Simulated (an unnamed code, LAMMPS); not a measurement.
# Relaxing amorphous 88SiO2-12TiO2 (mol %) (96 atoms), part 3 of 4

Wanted: the relaxed structure of amorphous 88SiO2-12TiO2 (mol %) (96 atoms) and its electronic structure.

unnamed code; Kohn-Sham DFT, PBE, PAW (set soft_2), plane waves.

The cell: 28 Si, 4 Ti and 64 O. The quench rate of 50 K/ps is many orders above laboratory rates. The network of bonds at the start is that of the classical potential that made the cell. Only the Γ point is sampled in the main run, in a cell whose shortest periodic width is 11 Å.

So far. Step 4 (Cell and atoms relaxed): The relaxation changed the energy by -54.4 meV/atom, and atoms moved by 0.29 Å r.m.s., 0.83 Å at most.

### 6. Single point at the relaxed geometry

One more single point at the end of the walk gives the fuller output and checks the residual forces.

The input, input.yaml:

```yaml
crystal:
  lattice:
    - [11.34955, 0.06099, 0.20227]
    - [0.06099, 10.66369, -0.33471]
    - [0.20227, -0.33471, 11.11734]
  atoms:
    - { symbol: Si, position: [0.30321, 0.76823, 0.41995] }
    - { symbol: Si, position: [0.05736, 0.40818, 0.07383] }
    - { symbol: Si, position: [0.19212, 0.85175, 0.17952] }
    - { symbol: Si, position: [0.92841, 0.83005, 0.19434] }
    - { symbol: Si, position: [0.1616, 0.12853, 0.64438] }
    - { symbol: Si, position: [0.06324, 0.76504, 0.55593] }
    - { symbol: Si, position: [0.73413, 0.93192, 0.07061] }
    - { symbol: Si, position: [0.83161, 0.62587, 0.60711] }
    - { symbol: Si, position: [0.16864, 0.38555, 0.54372] }
    - { symbol: Si, position: [0.37448, 0.26346, 0.91376] }
    - { symbol: Si, position: [0.50546, 0.56382, 0.36051] }
    - { symbol: Si, position: [0.98846, 0.25338, 0.84221] }
    - { symbol: Si, position: [0.45886, 0.18259, 0.32227] }
    - { symbol: Si, position: [0.81647, 0.18767, 0.40006] }
    - { symbol: Si, position: [0.62505, 0.98001, 0.33334] }
    - { symbol: Si, position: [0.7328, 0.71308, 0.36975] }
    - { symbol: Si, position: [0.90638, 0.35941, 0.60142] }
    - { symbol: Si, position: [0.3828, 0.95148, 0.62066] }
    - { symbol: Si, position: [0.31033, 0.48005, 0.74444] }
    - { symbol: Si, position: [0.73177, 0.16912, 0.91549] }
    - { symbol: Si, position: [0.77797, 0.97893, 0.71533] }
    - { symbol: Si, position: [0.50575, 0.36837, 0.5469] }
    - { symbol: Si, position: [0.95605, 0.00203, 0.49374] }
    - { symbol: Si, position: [0.39337, 0.756, 0.81816] }
    - { symbol: Si, position: [0.55855, 0.16272, 0.70261] }
    - { symbol: Si, position: [0.06428, 0.67562, 0.01716] }
    - { symbol: Si, position: [0.26461, 0.99004, 0.97334] }
    - { symbol: Si, position: [0.81894, 0.44047, 0.24639] }
    - { symbol: Ti, position: [0.57245, 0.34648, 0.11429] }
    - { symbol: Ti, position: [0.67651, 0.75519, 0.83381] }
    - { symbol: Ti, position: [0.29075, 0.37988, 0.26284] }
    - { symbol: Ti, position: [0.03169, 0.88429, 0.82872] }
    - { symbol: O, position: [0.65649, 0.28616, 0.97087] }
    - { symbol: O, position: [0.1954, 0.48322, 0.65898] }
    - { symbol: O, position: [0.42578, 0.3365, 0.0331] }
    - { symbol: O, position: [0.69793, 0.43522, 0.16705] }
    - { symbol: O, position: [0.18273, 0.73902, 0.07286] }
    - { symbol: O, position: [0.93997, 0.3476, 0.74342] }
    - { symbol: O, position: [0.87969, 0.94707, 0.80727] }
    - { symbol: O, position: [0.30003, 0.36893, 0.84192] }
    - { symbol: O, position: [0.06992, 0.07119, 0.54904] }
    - { symbol: O, position: [0.3073, 0.13329, 0.94924] }
    - { symbol: O, position: [0.05789, 0.88562, 0.23109] }
    - { symbol: O, position: [0.34745, 0.87128, 0.91428] }
    - { symbol: O, position: [0.95369, 0.69949, 0.11245] }
    - { symbol: O, position: [0.8227, 0.30671, 0.31693] }
    - { symbol: O, position: [0.6467, 0.85685, 0.40432] }
    - { symbol: O, position: [0.70314, 0.04666, 0.98623] }
    - { symbol: O, position: [0.59431, 0.27915, 0.62187] }
    - { symbol: O, position: [0.87046, 0.18722, 0.89496] }
    - { symbol: O, position: [0.83711, 0.99834, 0.58535] }
    - { symbol: O, position: [0.18523, 0.71469, 0.48861] }
    - { symbol: O, position: [0.13193, 0.97279, 0.9214] }
    - { symbol: O, position: [0.05245, 0.29925, 0.96449] }
    - { symbol: O, position: [0.39892, 0.65471, 0.41901] }
    - { symbol: O, position: [0.02831, 0.3785, 0.5227] }
    - { symbol: O, position: [0.78613, 0.65898, 0.74825] }
    - { symbol: O, position: [0.33063, 0.21602, 0.26484] }
    - { symbol: O, position: [0.92115, 0.07804, 0.37691] }
    - { symbol: O, position: [0.16925, 0.38788, 0.16107] }
    - { symbol: O, position: [0.08234, 0.15744, 0.76884] }
    - { symbol: O, position: [0.02891, 0.73375, 0.89087] }
    - { symbol: O, position: [0.67002, 0.88399, 0.73291] }
    - { symbol: O, position: [0.50084, 0.04285, 0.62967] }
    - { symbol: O, position: [0.44239, 0.46794, 0.25526] }
    - { symbol: O, position: [0.55926, 0.47739, 0.46556] }
    - { symbol: O, position: [0.87197, 0.93488, 0.10842] }
    - { symbol: O, position: [0.97336, 0.65508, 0.5914] }
    - { symbol: O, position: [0.64761, 0.94968, 0.18774] }
    - { symbol: O, position: [0.34951, 0.89864, 0.48644] }
    - { symbol: O, position: [0.44955, 0.2658, 0.45118] }
    - { symbol: O, position: [0.25494, 0.97164, 0.1188] }
    - { symbol: O, position: [0.93488, 0.42274, 0.15213] }
    - { symbol: O, position: [0.81838, 0.56848, 0.32976] }
    - { symbol: O, position: [0.61155, 0.64594, 0.30955] }
    - { symbol: O, position: [0.55781, 0.22995, 0.22199] }
    - { symbol: O, position: [0.27322, 0.80179, 0.28377] }
    - { symbol: O, position: [0.71265, 0.80328, 0.98723] }
    [... 12 atom lines left out ...]
    - { symbol: O, position: [0.23231, 0.41953, 0.41506] }
    - { symbol: O, position: [0.40043, 0.82411, 0.69091] }
    - { symbol: O, position: [0.09525, 0.84738, 0.68013] }
    - { symbol: O, position: [0.83745, 0.23946, 0.54109] }
    - { symbol: O, position: [0.69435, 0.1199, 0.76368] }
    - { symbol: O, position: [0.31814, 0.62398, 0.80717] }
kpoints:
  mp_grid: { grid: [1, 1, 1] }
hamiltonian:
  xc: pbe
scf:
  occupations: { method: fermi_dirac, width: 0.025 }
output:
  forces: true
  stress: true
  populations: true
  dos:
    method: { smearing: { sigma: 0.08 } }
    de: 0.05
    projected: { site_lists: { O: [O], Si: [Si], Ti: [Ti] } }
  eigenvalues: true
  write_density: true
  write_potential: true
  volumetric_format: npy
```

Launch:

```sh
dft run input.yaml --threads 4 --pin off --max-ram 8192MiB --backend cpu --events-out ev --progress --plain --runs-dir out
```

Numbers of over 12 decimals in the logs are rounded to 6 here.

What it wrote:

```text
[...]
Crystal: 96 atoms, lattice volume = 1343.753 Å³
Basis set: ecut = 420 eV, 26231 PW (Γ), exchange–correlation on 160×144×150 points (8 copies of the dense FFT grid, shifted against one another)
Bands: 368, of which v1, the nominal top of the filled ones, is band 272 counted from 1 (271 counted from 0)
Symmetry: 1 space group operations
[...]
k-points: 1
[...]
SCF iter   1: F=—  HF=-64218.302327 eV  |F-HF|=—  |Δ(HF+E_count)|=         —  Δρ=2.62e-3  dr2=1.20e-1  ethr=1.77e-3  ⟨swp⟩=5.0  Hψ=1620  notcnv=0  defer=75
[...]
SCF iter  11: F=-64218.293608 eV  HF=-64218.293608 eV  |F-HF|=1.79e-8  |Δ(HF+E_count)|=   1.65e-8  Δρ=1.52e-6  dr2=3.68e-8  ethr=1.84e-11  ⟨swp⟩=19.0  Hψ=3089  notcnv=0
SCF 1 converged in 11 iterations: F = -64218.293608 eV  dr2 = 3.68e-8
[...]
WARN: The input density's exchange-correlation potential varies sharply where the density is thin. Do not read a vacuum level from v_tot or v_xc, or from such a field of the output density. On a cell that repeats whose density bears no net charge and no dipole along the vacuum's axis use v_es (v_loc + v_h of the components); [...]
SCF converged after 11 iterations
Free energy (F): -64218.293608 eV
[...]
Internal energy: -64218.293608 eV  (E = F + TS)
E sigma→0 (E₀):  -64218.293608 eV
Fermi energy:    4.334277 eV
[...]
--- Forces (eV/Å), atoms counted from 1 ---
  atom   1  Si    -0.00385580     0.00222077    -0.00198347
  atom   2  Si     0.00861493    -0.00675783     0.00673929
  atom   3  Si     0.00369912     0.00224162    -0.00425073
  atom   4  Si     0.00045736     0.00355355    -0.00283462
  atom   5  Si     0.00882707    -0.00096306    -0.00140377
  atom   6  Si    -0.00154013    -0.00509078     0.00307017
  atom   7  Si     0.00331243    -0.00158661     0.00242711
  atom   8  Si     0.00035332     0.00048978    -0.00160873
  atom   9  Si    -0.00013561    -0.00004755     0.00405673
  atom  10  Si     0.00310666    -0.00050035     0.00128287
  atom  11  Si     0.01269796     0.00617225     0.00764775
  atom  12  Si    -0.00635734     0.00506908     0.00256508
  atom  13  Si    -0.01372072     0.00926702     0.00247283
  atom  14  Si     0.00289944     0.00096766     0.00212605
[...]
atom  95  O     -0.00015689    -0.00149068    -0.00148381
  atom  96  O     -0.00003462    -0.00067006    -0.00009119
  max |Σ_I F_I| component: 9.40e-5 eV/Å
--- Stress (GPa, compression-positive) ---
        0.010648       0.008506       0.020790
        0.008503      -0.007349      -0.006126
        0.020790      -0.006127      -0.018266
  P = ⅓ Tr σ = -0.0050 GPa (-0.050 kbar)
--- Band table (eV) ---
[...]
--- Löwdin populations: 96 sites ---
  site symbol       q [e]
     0     Si      2.2047
     1     Si      2.2228
     2     Si      2.2160
[...]
95      O      6.7723
  spilling = 0.011930 (of n_electrons = 544.000000)
```

Elapsed: 27 s, on 4 threads of Arm Neoverse V1, shared host; peak memory 1.7 GiB.

The program notes that the exchange-correlation potential is rough where the density is thin.

Numbers from this run:

```
free energy                                      : -64218.2936 eV
free energy per atom                             : -668.9406 eV/atom
SCF cycles                                       : 11
pressure                                         : -0.004989 GPa
r.m.s. force component                           : 0.00501 eV/Å
longest force                                    : 0.02906 eV/Å
Fermi energy                                     : 4.334 eV
gap (highest filled to lowest empty level) : 2.647 eV
spilling of the projection                       : 0.01193
```

Löwdin charges by element and coordination (they lack the spilled electrons, 0.068 e an atom on average):

```
element  coordination  atoms  mean charge (e)  spread   least    most
      O           all     64           -0.759  0.0429  -0.797  -0.625
      O             2     62           -0.759  0.0432  -0.797  -0.625
      O             3      2           -0.744  0.0279  -0.772  -0.716
     Si           all     28             1.76  0.0209    1.70    1.80
     Si             4     27             1.76  0.0199    1.70    1.80
     Si             5      1             1.72       0    1.72    1.72
     Ti           all      4             1.44   0.014    1.41    1.45
     Ti             4      3             1.44  0.0145    1.41    1.45
     Ti             5      1             1.45       0    1.45    1.45
```

States in the cell by windows of 1 eV, zero at the Fermi level; the larger projections on atomic orbitals stand beside the total:

```
from (eV)  to (eV)  total   O p  Si p  Ti d
      -10       -9   16.7  11.4   1.4   0.1
       -9       -8   19.8  14.4   2.7   0.1
       -8       -7   37.9  28.9   7.1   0.4
       -7       -6   38.2  28.7   4.9   2.3
       -6       -5   41.2  34.3   3.1   1.2
       -5       -4   71.9  63.8   2.7   2.3
       -4       -3   80.5  74.8   1.9   1.5
       -3       -2   51.9  49.8   0.6   0.4
       -2       -1    7.9   7.5   0.2   0.0
       -1        1    0.0   0.0   0.0   0.0
        1        2   13.9   2.1   0.3  10.9
        2        3   18.1   2.8   0.5  12.0
        3        4   10.0   1.6   0.4   5.8
        4        5    8.4   1.0   1.9   0.2
```

Between -26 and -10 eV lie 146 more states.

The stored curve holds about 512 of the 544 electrons; the rest, give or take the few that broadening carries across the Fermi level, lie in deeper levels below its range.

The levels nearest the highest filled one (over half full), pooled over k-points and spins:

```
level less the highest filled one (eV)  occupation
                                 -1.02           2
                                -0.893           2
                                -0.598           2
                                -0.479           2
                                -0.231           2
                                     0           2
                                  2.65           0
                                  2.85           0
                                  2.85           0
                                  3.03           0
                                  3.08           0
                                  3.13           0
```

Electrostatic potential energy in the ac plane at fractional y = 0.378, with atoms of Si and Ti and O within 0.2 Å of it. With pseudopotentials it is smooth inside the atoms' cores, unlike the true potential.

Ten even steps from '_' (-43 eV) to '@' (10 eV), each cell a mean:
```
%%%%%%%%@@@@@@@@@@@@@@@@@@%%@@@@@@@@@@@@@@@@@@@@@@@@@@@@@@@@@@@@
@@@@@@@@@@@@@@@@@@@@@@%%%%@@@@@@@@@@@@@@@@@@@@@@@@@@@@@@@@@@@@@@
@@@@@@@@@@@@@@@@##--==##%%@@@@@@@@@@@@@@@@@@@@@@@@@@@@@@@@@@@@@@
@@@@@@@@@@@@@@@@--____==%%@@@@@@@@@@@@@@@@@@@@@@@@@@@@@@@@@@@@%%
@@@@@@@@@@@@@@@@**::::**@@@@@@@@@@@@@@@@@@@@@@@@@@@@@@@@@@%%##%%
@@@@@@@@@@@@@@@@%%####%%@@@@@@@@@@@@@@@@@@@@@@@@@@@@@@@@##--..==
@@@@@@@@@@@@@@@@%%%%%%%%@@@@@@@@@@@@@@@@@@@@@@@@@@@@@@@@##--::==
@@@@@@@@@@@@@@@@@@%%%%@@%%##%%@@@@@@@@@@@@@@@@@@@@@@%%##**++++##
%%@@@@%%%%##%%%%@@@@@@@@%%****######%%@@@@@@@@@@@@@@##==____::**
####%%**--..::**%%@@@@@@@@%%++::..::**%%@@@@@@@@@@@@##::______++
....====______::##%%@@@@@@##--______==##@@@@@@@@@@@@%%**::..--==
____::++..____--##@@@@@@@@%%++..____++%%@@@@@@@@@@@@@@%%######++
**++##%%**++++**##@@@@@@@@@@%%******%%@@@@@@@@@@@@@@@@@@@@@@@@@@
@@@@@@@@@@%%++::==%%@@@@@@@@@@@@@@@@@@@@@@@@@@@@@@@@@@@@@@@@@@@@
@@@@@@@@@@@@**--==%%@@@@@@@@@@@@@@@@@@@@@@@@@@@@@@@@@@@@@@@@@@@@
@@@@@@@@@@@@%%##**++**##%%@@@@@@@@@@@@@@@@@@@@@@@@%%%%%%@@@@@@@@
@@@@@@@@@@@@%%++::..::==##@@@@@@@@@@@@@@@@@@@@@@%%##**##%%@@@@@@
@@@@@@@@@@@@##==......--##%%@@@@@@@@@@@@@@@@@@%%##++--++##%%@@@@
@@@@@@@@%%****++::..::==##%%@@@@%%%%%%%%@@@@%%%%##++--++##%%@@@@
@@%%%%%%::__..++##****##%%@@@@%%##++==++####++##%%########++++##
##++++**::__..**@@%%%%@@@@@@@@%%++::..::==##**##@@@@@@@@%%==--++
--____::****%%@@@@@@@@@@@@%%%%%%++::..::==##@@@@@@@@@@@@@@%%####
--____..**%%@@@@@@@@@@@@##--==####++==++##%%@@@@@@@@@@@@@@@@@@##
**====**%%@@@@@@@@@@@@@@##====##@@%%%%%%%%@@@@@@@@@@@@@@@@@@@@%%
```
Columns run along a (11.4 Å; values clipped at the 3rd and 97th percentile), rows up along c (11.1 Å). Atoms in or near the plane, at fractional coordinates: Si at (0.17, 0.54), Si at (0.91, 0.60), Si at (0.51, 0.55), Ti at (0.29, 0.26), O at (0.30, 0.84), O at (0.03, 0.52), O at (0.17, 0.16).

Valence density in the ac plane at fractional y = 0.378, with atoms of Si and Ti and O within 0.2 Å of it. It is the smooth field of the valence electrons, not physical close to the nuclei.

Values in e/Å³, 13 rows by 16 columns, each cell a mean:
```
0.5 0.4 0.1 0.0 0.2 0.2 0.4 0.3 0.1 0.1 0.2 0.1 0.0 0.0 0.0 0.1
0.1 0.1 0.0 0.3 2.9 2.4 0.3 0.0 0.0 0.0 0.0 0.0 0.0 0.0 0.1 0.1
0.2 0.0 0.0 0.2 2.3 2.1 0.2 0.0 0.0 0.0 0.0 0.0 0.0 0.1 0.9 1.4
0.3 0.0 0.1 0.1 0.2 0.2 0.3 0.2 0.1 0.0 0.0 0.0 0.0 0.1 1.8 2.9
0.2 0.1 0.2 0.3 0.1 0.2 0.9 0.9 0.3 0.2 0.1 0.0 0.1 0.3 0.4 0.5
3.0 1.2 0.2 0.2 0.1 0.1 0.3 0.4 0.2 0.3 0.1 0.0 0.2 0.4 0.2 0.9
4.0 1.5 0.3 0.7 0.4 0.1 0.1 0.3 0.4 0.3 0.1 0.0 0.0 0.1 0.1 0.8
0.2 0.1 0.3 2.2 1.5 0.1 0.1 0.1 0.2 0.1 0.0 0.0 0.1 0.1 0.0 0.1
0.0 0.0 0.1 0.6 1.8 0.8 0.1 0.1 0.0 0.0 0.0 0.1 0.4 0.8 0.2 0.0
0.0 0.1 0.3 1.0 7.2 4.3 0.3 0.3 0.1 0.1 0.1 0.2 0.4 0.6 0.3 0.1
0.3 0.5 3.8 2.6 1.2 0.6 0.1 0.2 0.7 1.4 0.8 1.3 0.4 0.3 1.2 1.4
0.4 0.5 2.0 1.3 0.1 0.1 0.5 0.5 2.3 5.4 1.0 0.6 0.2 0.1 0.8 1.3
0.5 0.4 0.2 0.1 0.0 0.2 2.0 1.7 0.4 0.6 0.3 0.1 0.0 0.0 0.1 0.2
```
Columns run along a (11.4 Å), rows up along c (11.1 Å). Atoms in or near the plane, at fractional coordinates: Si at (0.17, 0.54), Si at (0.91, 0.60), Si at (0.51, 0.55), Ti at (0.29, 0.26), O at (0.30, 0.84), O at (0.03, 0.52), O at (0.17, 0.16).

Mean Löwdin charges: O -0.76, Si +1.76, Ti +1.44 e (they miss 1.2 % of the electrons, so they add up to more than the cell's charge). The largest share in the top eV of filled states is O p (96 % of the projected weight), and in the lowest eV of empty states Ti d (79 % of the projected weight).

A closer look about O65, which has 3 bonded neighbours where the commonest count for O is 2: 9 atoms, nearest first, numbered in the order of the input, with positions taken from that point.

```
atom      x      y      z  distance (Å)  bonds  Löwdin charge (e)
 O65   0.00   0.00   0.00          0.00      3              -0.77
Si11   0.74   0.99   1.15          1.69      4               1.74
Ti31  -1.72  -0.95   0.08          1.97      4               1.45
Ti29   1.44  -1.24  -1.50          2.42      5               1.45
 O55  -0.45   1.93   1.75          2.65      2              -0.79
 O66   1.37   0.04   2.36          2.73      2              -0.77
 O75   1.94   1.89   0.58          2.77      2              -0.77
 O35  -0.24  -1.33  -2.43          2.78      2              -0.77
 O76   1.29  -2.52  -0.27          2.84      2              -0.64
```

The column of bonds counts only the pairs O-Si within 2.16 Å, O-Ti within 2.64 Å; other neighbours, such as metal atoms beside each other in a compound, aren't counted, and periodic images can show an atom twice.

### 7. K-mesh 2×2×2

Large cells are often run on few k-points; this run checks whether the reference had enough.

input.yaml, as its differences from that of step 6:

```diff
@@ -8,3 +8,3 @@
 kpoints:
-  mp_grid: { grid: [1, 1, 1] }
+  mp_grid: { grid: [2, 2, 2] }
 hamiltonian:
@@ -22,4 +22 @@
   eigenvalues: true
-  write_density: true
-  write_potential: true
-  volumetric_format: npy
```

What it wrote:

```text
[...]
Crystal: 96 atoms, lattice volume = 1343.753 Å³
Basis set: ecut = 420 eV, 26231 PW (Γ), exchange–correlation on 160×144×150 points (8 copies of the dense FFT grid, shifted against one another)
Bands: 368, of which v1, the nominal top of the filled ones, is band 272 counted from 1 (271 counted from 0)
Symmetry: 1 space group operations
[...]
k-points: 8
[...]
SCF iter   1: F=—  HF=-64218.337084 eV  |F-HF|=—  |Δ(HF+E_count)|=         —  Δρ=2.62e-3  dr2=1.21e-1  ethr=1.77e-3  ⟨swp⟩=5.0  Hψ=12679  notcnv=0  defer=592
[...]
SCF iter  10: F=—  HF=-64218.331783 eV  |F-HF|=—  |Δ(HF+E_count)|=   6.58e-8  Δρ=3.06e-6  dr2=1.52e-7  ethr=1.22e-10  ⟨swp⟩=2.0  Hψ=3912  notcnv=0  defer=720
SCF iter  11: F=-64218.331783 eV  HF=-64218.331783 eV  |F-HF|=2.17e-8  |Δ(HF+E_count)|=   1.45e-8  Δρ=1.59e-6  dr2=4.02e-8  ethr=1.84e-11  ⟨swp⟩=14.6  Hψ=17328  notcnv=0
SCF 1 converged in 11 iterations: F = -64218.331783 eV  dr2 = 4.02e-8
[...]
SCF converged after 11 iterations
Free energy (F): -64218.331783 eV
[...]
Internal energy: -64218.331783 eV  (E = F + TS)
E sigma→0 (E₀):  -64218.331783 eV
Fermi energy:    4.334853 eV
[...]
Σ components = -64218.331783   (vs F -64218.331783, Δ=0.00e0)
--- Forces (eV/Å), atoms counted from 1 ---
  atom   1  Si    -0.00588598     0.00243176    -0.00322120
  atom   2  Si     0.01311121    -0.00613878     0.00439927
  atom   3  Si     0.00378408     0.00343759    -0.00381062
  atom   4  Si     0.00394136     0.00399256    -0.00235223
[...]
atom  96  O     -0.00262481     0.00021985     0.01356418
  max |Σ_I F_I| component: 9.94e-5 eV/Å
--- Stress (GPa, compression-positive) ---
        0.012059       0.008810       0.019363
        0.008806      -0.005442      -0.006425
        0.019363      -0.006426      -0.014825
  P = ⅓ Tr σ = -0.0027 GPa (-0.027 kbar)
--- Band table (eV; the first three rows and the last of 8) ---
[...]
--- Löwdin populations: 96 sites ---
  site symbol       q [e]
     0     Si      2.2045
     1     Si      2.2226
     2     Si      2.2164
[...]
95      O      6.7724
  spilling = 0.011930 (of n_electrons = 544.000000)
```

Run time: 3.8 min. Hardware: 4 threads; peak memory 6.4 GiB; 15 min of CPU time.

The program notes that it cut back its work space to fit the memory limit.

Geometry and reference: those of the single point at the relaxed geometry.

Forces differ from those of the single point at the relaxed geometry by 2.7 meV/Å r.m.s.; the energy by -0.40 meV/atom. It took 3.8 min and 11 cycles; the reference's time can't be set against it, since the two runs asked for unlike analyses.

(Continued in part 4 of 4.)

[Logs are printed without paths, hosts, clocks, repeated set-up lines and the standing remarks that a program may print on its own settings, such as how far it seeks lower states.]

[Hosts, paths, dates, database ids (printed as entryN), source tags and the programs' standing remarks are cut or masked in the printed files.]
